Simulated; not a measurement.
**free-standing triangular Ni monolayer, spacing 2.629 A: which magnetic order is lowest**

Wanted: the moments of free-standing triangular Ni monolayer, spacing 2.629 A and the energy of each order that was tried.

Program: an electronic-structure code. Level of theory: PBE; plane-wave spin-polarised DFT, collinear, PAW, self-consistent single point; PAW set soft_1. Results are calculated unless marked as measured.

### Step 1. Set-up

The cell holds 1 atom: 1 Ni. Its edges and angles: a = 2.629 Å, b = 2.629 Å, c = 14.000 Å, α = 90.0°, β = 90.0°, γ = 120.0°. model lattice. Vacuum lies along c.

Structure file:

```cif
data_structure
_symmetry_space_group_name_H-M 'P 1'
_symmetry_Int_Tables_number 1
_cell_length_a 2.6290
_cell_length_b 2.6290
_cell_length_c 14.0000
_cell_angle_alpha 90.000
_cell_angle_beta 90.000
_cell_angle_gamma 120.000
_cell_volume 83.80
loop_
_atom_site_label
_atom_site_type_symbol
_atom_site_fract_x
_atom_site_fract_y
_atom_site_fract_z
_atom_site_occupancy
Ni1 Ni 0.00000 0.00000 0.50000 1
```

### Step 2. Run 1 (ferro +)

The first start has every moment pointing the same way.

input.yaml

```yaml
crystal:
  lattice:
    - [2.629, 0.0, 0.0]
    - [-1.3145, 2.276781, 0.0]
    - [0.0, 0.0, 14.0]
  atoms:
    - { symbol: Ni, position: [0.0, 0.0, 0.5], spin: 1.0 }
magnetization:
  spin_polarized: true
kpoints:
  mp_grid: { grid: [14, 14, 1] }
hamiltonian:
  xc: pbe
  pseudopotentials: { kind: paw, paw: { folder: soft_1 } }
scf:
  occupations: { method: fermi_dirac, width: 0.15 }
  lower_state_search: "off"
checkpoint:
  write: ground.run
  compress: false
  write_wavefunctions: false
  write_every: 100000
```

Run with:

```bash
$ dft run input.yaml --threads 4 --pin off --max-ram 8192MiB --backend cpu --events-out ev --progress --plain --runs-dir out
```

Numbers of over 12 decimals in the logs are rounded to 6 here.

Log:

```text
Engine: dft, aarch64-unknown-linux-gnu
Pseudopotentials: kind: paw
Pseudopotential: Ni, paw, valence charge 18, recommended cutoff 420 eV (normal), soft_1/Ni.paw
Functional definition: PBE
  parameter kappa = 0.804
  parameter beta = 0.066725
  exchange = pbe_x(kappa = kappa, mu = beta*pi^2/3)
  correlation = pbe_c(beta = beta)
Crystal: 1 atoms, lattice volume = 83.799 Å³
Basis set: ecut = 420 eV, 1661 PW (Γ)
Bands: 14, of which v1, the nominal top of the filled ones, is band 9 counted from 1 (8 counted from 0)
Symmetry: 24 space group operations
Space group: P6/mmm (ITA 191), of the structure as read, at distance tolerance 4.4e-5 Å
Magnetic group: BNS 191.233 (UNI 1463), of the structure as read, at distance tolerance 4.4e-5 Å
k-points: 24 of 196
Non-local potential: Ni, projectors of the file, l = 0: 3, l = 1: 2, l = 2: 3, l = 3: 1
PAW form: soft (Blöchl's): semilocal exchange-correlation on the pseudo side does not see the compensation charge
PAW one-centre angular grid: Ni, 590 points (default); XC on 64 Gauss nodes
Initial density: superposition of atomic densities (neutral atoms: chi_scale 0, normalization atom)
Starting moments: Σ|m| = 1 μB on 1 of 1 site
Initial wavefunctions: pseudopotential atomic-orbital guess
Functional: x = pbe(κ = 0.804, μ = 0.219515), c = pbe(β = 0.066725)
SCF iter   1: F=—  HF=-5838.945576 eV  |F-HF|=—  |Δ(HF+E_count)|=         —  Δρ=5.28e-2 (↑2.96e-2 ↓5.28e-2)  dr2=4.22e0  dr2_m=1.19e-1  M=0.668 μB ∫|m|=0.684 μB  β_m=0.30  ethr=3.10e-3  ⟨swp⟩=5.6  Hψ=3631  notcnv=0
preconditioner: auto → LDOS  [metal: Δε(μ)=0.005 eV  Ē_g=9.954 eV  σ=0.150 eV  W_gap=0.01  n_scr=8 (ndim 8)  ℏωp=12.8 eV  f_vac=0.704  D(μ)=2.84/eV (n_scr^D=10)]
spin=Collinear: LDOS preconditioning applied to the charge; magnetization (m = ρ↑ − ρ↓) channel mixes plain (no charge-response kernel on spin).
SCF iter   2: F=—  HF=-5838.419547 eV  |F-HF|=—  |Δ(HF+E_count)|=   5.26e-1  Δρ=1.35e-2 (↑1.35e-2 ↓1.21e-2)  dr2=6.99e-1  dr2_m=2.73e-3  M=0.833 μB ∫|m|=0.850 μB  β_m=0.30  ethr=3.10e-3  ⟨swp⟩=2.1  Hψ=1517  notcnv=0  defer=7
SCF iter   3: F=—  HF=-5838.301337 eV  |F-HF|=—  |Δ(HF+E_count)|=   1.18e-1  Δρ=9.14e-3 (↑9.14e-3 ↓4.45e-3)  dr2=2.27e-1  dr2_m=8.96e-3  M=0.869 μB ∫|m|=0.897 μB  β_m=1.00  ethr=3.10e-3  ⟨swp⟩=2.1  Hψ=918  notcnv=0  defer=7
SCF iter   4: F=—  HF=-5838.249713 eV  |F-HF|=—  |Δ(HF+E_count)|=   5.16e-2  Δρ=5.85e-3 (↑2.45e-3 ↓5.85e-3)  dr2=1.13e-2  dr2_m=9.78e-3  M=0.894 μB ∫|m|=0.964 μB  β_m=1.00  ethr=1.26e-3  ⟨swp⟩=3.4  Hψ=1202  notcnv=0  defer=7
SCF iter   5: F=—  HF=-5838.259919 eV  |F-HF|=—  |Δ(HF+E_count)|=   1.02e-2  Δρ=1.91e-3 (↑1.17e-3 ↓1.91e-3)  dr2=2.60e-3  dr2_m=4.20e-4  M=0.894 μB ∫|m|=0.976 μB  β_m=1.00  ethr=6.26e-5  ⟨swp⟩=2.2  Hψ=1182  notcnv=0  defer=7
SCF iter   6: F=—  HF=-5838.270617 eV  |F-HF|=—  |Δ(HF+E_count)|=   1.07e-2  Δρ=6.67e-4 (↑5.63e-4 ↓6.67e-4)  dr2=1.57e-4  dr2_m=1.45e-4  M=0.894 μB ∫|m|=0.980 μB  β_m=0.30  ethr=1.44e-5  ⟨swp⟩=2.2  Hψ=1181  notcnv=0  defer=7
Mixer restart at iter 6: flushing history
spin-set hold released at iteration 6 (site moments contracting): the magnetisation degrees of freedom join the quasi-Newton model from the next iteration; the mixer history was flushed
SCF iter   7: F=—  HF=-5838.273534 eV  |F-HF|=—  |Δ(HF+E_count)|=   2.92e-3  Δρ=8.16e-4 (↑5.39e-4 ↓8.16e-4)  dr2=6.26e-5  dr2_m=3.15e-4  M=0.897 μB ∫|m|=0.987 μB  β_m=0.65  ethr=8.73e-7  ⟨swp⟩=2.1  Hψ=1133  notcnv=0  defer=7
SCF iter   8: F=—  HF=-5838.277338 eV  |F-HF|=—  |Δ(HF+E_count)|=   3.80e-3  Δρ=1.06e-3 (↑1.06e-3 ↓6.97e-4)  dr2=6.14e-4  dr2_m=2.80e-4  M=0.903 μB ∫|m|=1.003 μB  β_m=0.74  ethr=3.48e-7  ⟨swp⟩=2.4  Hψ=1175  notcnv=0  defer=7
SCF iter   9: F=—  HF=-5838.277786 eV  |F-HF|=—  |Δ(HF+E_count)|=   4.48e-4  Δρ=1.22e-3 (↑2.85e-4 ↓1.22e-3)  dr2=8.94e-4  dr2_m=1.93e-4  M=0.906 μB ∫|m|=1.013 μB  β_m=0.86  ethr=3.48e-7  ⟨swp⟩=2.4  Hψ=1339  notcnv=0  defer=7
SCF iter  10: F=—  HF=-5838.277902 eV  |F-HF|=—  |Δ(HF+E_count)|=   1.16e-4  Δρ=6.95e-4 (↑1.47e-4 ↓6.95e-4)  dr2=1.20e-4  dr2_m=9.11e-5  M=0.906 μB ∫|m|=1.014 μB  β_m=0.79  ethr=3.48e-7  ⟨swp⟩=2.0  Hψ=1120  notcnv=0  defer=7
SCF iter  11: F=—  HF=-5838.277962 eV  |F-HF|=—  |Δ(HF+E_count)|=   6.00e-5  Δρ=2.09e-4 (↑2.20e-5 ↓2.09e-4)  dr2=6.26e-6  dr2_m=9.64e-6  M=0.906 μB ∫|m|=1.015 μB  β_m=0.90  ethr=3.48e-7  ⟨swp⟩=2.0  Hψ=980  notcnv=0  defer=7
SCF iter  12: F=—  HF=-5838.278009 eV  |F-HF|=—  |Δ(HF+E_count)|=   4.74e-5  Δρ=3.61e-5 (↑2.92e-5 ↓3.61e-5)  dr2=3.46e-7  dr2_m=5.38e-7  M=0.906 μB ∫|m|=1.016 μB  β_m=0.95  ethr=3.48e-8  ⟨swp⟩=2.3  Hψ=1177  notcnv=0  defer=5
iter 13 did not close the SCF: its close was put off for a magnetic moment that had not settled (scf_convergence_deferred on its scf_iter line)
SCF iter  13: F=-5838.278010 eV  HF=-5838.278010 eV  |F-HF|=2.25e-8  |Δ(HF+E_count)|=   9.14e-7  Δρ=6.57e-6 (↑1.65e-6 ↓6.57e-6)  dr2=1.17e-8  dr2_m=7.56e-9  M=0.905 μB ∫|m|=1.016 μB  β_m=0.91  ethr=5.56e-10  ⟨swp⟩=3.1  Hψ=1713  notcnv=0
SCF iter  14: F=-5838.278010 eV  HF=-5838.278010 eV  |F-HF|=4.22e-10  |Δ(HF+E_count)|=   5.62e-8  Δρ=8.05e-7 (↑8.05e-7 ↓6.60e-7)  dr2=1.00e-9  dr2_m=2.10e-11  M=0.905 μB ∫|m|=1.016 μB  ethr=6.49e-11  ⟨swp⟩=1.0  Hψ=2054  notcnv=0
SCF 1 converged in 14 iterations: F = -5838.278010 eV  dr2 = 1.00e-9
  greatest PAW one-centre occupation: 1.001 electrons in one spin orbital (limit 2), on the Ni atom at site 0 (counted from 0), in its partial waves of l = 1
SCF converged after 14 iterations
Magnetization: 0.9054 μB (9.4527 up, 8.5473 down)
Absolute magnetization: 1.0161 μB (∫|ρ↑−ρ↓|, with the PAW one-centre terms)
Spin contamination: 0.0205 ħ² per cell (⟨S²⟩ above its minimum at these occupations)
Per-site moments (μB) at R_I (Å): [(0.954870, 1.084463)]
Free energy (F): -5838.278010 eV
Harris-Foulkes:  -5838.278010 eV  (|F-HF|=4.22e-10)
Internal energy: -5838.079308 eV  (E = F + TS)
E sigma→0 (E₀):  -5838.178659 eV
Entropy (-TS):   -0.198702 eV (-198.702 meV/atom)
Fermi energy:    -2.091884 eV
--- Per-component energies (eV) ---
  E_band       = -635.018373
  E_kinetic    = 334.023339
  E_local      = -12418.929440  (includes V_loc(G=0)·N_el)
  E_nonlocal   = -113.317560
  E_hartree    = 6154.730806
  E_xc         = -109.041729
  E_vxc        = -140.336868  (∫ρ·V_xc dr)
  E_paw        = -1660.549958  (= ΣΔE_a)
  E_vpaw       = -605.916866  (= ΣTr[D̂ρ^β])
  E_aug_tail   = 0.000879  (compensation charges beyond the density's cutoff)
  E_ewald      = 1975.004356
  E_smearing   = -0.198702  (= −TS)
  E_closure    = -0.000000  (closes the sum)
  Σ components = -5838.278010   (vs F -5838.278010, Δ=0.00e0)
```

Run time: 2 s. Hardware: 4 threads of Arm Neoverse V1, shared host; peak memory 0.31 GiB.

Site moment by atom:

| atom | site moment (μB) |
| --- | --- |
| Ni1 | 0.955 |

The run ends ferromagnetic, with moments up to 0.955 μB.

### Step 3. Run 2 (antiferro q=(0,1/2,0) +−)

Wavevectors q are in fractions of the reciprocal vectors of the first cell as typed.

Opposed moments come next; the k mesh has the same density, so that energies compare.

The cell is doubled to 2 atoms to hold this order.

input.yaml, the sections that differ from step 2:

```yaml
crystal:
  lattice:
    - [2.629, 0.0, 0.0]
    - [-2.629, 4.553562, 0.0]
    - [0.0, 0.0, 14.0]
  atoms:
    - { symbol: Ni, position: [0.0, 0.0, 0.5], spin: 1.0 }
    - { symbol: Ni, position: [0.0, 0.5, 0.5], spin: -1.0 }
kpoints:
  mp_grid: { grid: [14, 7, 1] }
# magnetization, hamiltonian, scf, checkpoint: as in step 2
```

Log:

```text
band count auto-derived: 24 (N_el = 36.0; filled up to band 18; 23 by the electrons, moments and atoms)
[...]
Crystal: 2 atoms, lattice volume = 167.598 Å³
Basis set: ecut = 420 eV, 3285 PW (Γ)
Bands: 24, of which v1, the nominal top of the filled ones, is band 18 counted from 1 (17 counted from 0)
Symmetry: 8 space group operations
[...]
k-points: 32 of 98
[...]
Starting moments: Σ|m| = 2 μB on 2 of 2 sites
Starting magnetic order: antiferromagnet; a translation exchanges its spin sublattices: spin-degenerate at every k-point
[...]
SCF iter   1: F=—  HF=-11677.819355 eV  |F-HF|=—  |Δ(HF+E_count)|=         —  Δρ=4.52e-2 (↑4.52e-2 ↓4.52e-2)  dr2=8.87e0  dr2_m=4.29e-1  M=0.000 μB ∫|m|=1.273 μB  β_m=0.30  ethr=3.10e-3  ⟨swp⟩=6.1  Hψ=3592  notcnv=0  defer=1
[...]
SCF iter  16: F=-11676.426852 eV  HF=-11676.426852 eV  |F-HF|=3.72e-9  |Δ(HF+E_count)|=   3.64e-8  Δρ=1.52e-6 (↑1.52e-6 ↓1.52e-6)  dr2=6.94e-9  dr2_m=7.48e-10  M=0.000 μB ∫|m|=1.333 μB  ethr=7.66e-11  ⟨swp⟩=1.3  Hψ=2150  notcnv=0
SCF 1 converged in 16 iterations: F = -11676.426852 eV  dr2 = 6.94e-9
[...]
SCF converged after 16 iterations
Magnetization: 0.0000 μB (18.0000 up, 18.0000 down)
Absolute magnetization: 1.3332 μB (∫|ρ↑−ρ↓|, with the PAW one-centre terms)
[...]
Per-site moments (μB) at R_I (Å): [(0.644195, 1.0844625), (-0.644195, 1.0844625)]
Free energy (F): -11676.426852 eV
[...]
Internal energy: -11675.904243 eV  (E = F + TS)
E sigma→0 (E₀):  -11676.165547 eV
Entropy (-TS):   -0.522609 eV (-261.305 meV/atom)
Fermi energy:    -2.140652 eV
[...]
```

Elapsed: 3.6 s, on 4 threads; peak memory 0.5 GiB.

Site moment by atom:

| atom | site moment (μB) |
| --- | --- |
| Ni1 | 0.644 |
| Ni2 | -0.644 |

The run ends antiferromagnetic, with moments up to 0.644 μB, 64.6 meV an atom above the first run in free energy.

### Step 4. Energies of the orders

Lowest of the starts tried; no proof of the ground state. Ranking, by row:

| typed order | final state | order kept | energy over the lowest (meV an atom) | energy (meV a magnetic atom) | largest moment (μB) | net moment (μB a cell) | atoms |
| --- | --- | --- | --- | --- | --- | --- | --- |
| ferro + | ferromagnetic | yes | 0 | 0 | 0.955 | 0.905 | 1 |
| antiferro q=(0,1/2,0) +- | antiferromagnetic | yes | 64.58 | 64.58 | 0.644 | 0 | 2 |

### Step 5. Summary of results

| Property | Result |
| --- | --- |
| lowest state found | ferromagnetic (typed ferro +) |
| largest site moment in that state | 0.955 μB |
| net moment a cell in that state | 0.91 μB |
| next state | antiferromagnetic, 64.6 meV a magnetic atom higher |

What this shows: Of the runs that finished, the ferromagnetic state from the start «ferro +» lies lowest, with moments up to 0.955 μB, 65 meV a magnetic atom below the next, an antiferromagnetic state. These are free energies at a smearing of 0.15 eV; extrapolated to zero width the step to the next state is 95.9 meV a magnetic atom.

To bear in mind: Only free energies at a smearing of 0.15 eV are compared; with states at the Fermi level the differences shift at zero width. Only 2 distinct collinear end states were compared; further patterns, canted and longer-period orders are not in the ranking. The program's own search for lower states was off in the run that this rests on.

[Logs and program files are shortened in this print: banners, set-up blocks, solver, clock and traceback lines can be left out without a mark of their own.]

[Logs are printed without paths, hosts, clocks, repeated set-up lines and the standing remarks that a program may print on its own settings, such as how far it seeks lower states.]

[Hosts, paths, dates, database ids (printed as entryN), source tags and the programs' standing remarks are cut or masked in the printed files.]

[Where a cell is said to come from a database of computed structures, the database is the Materials Project.]
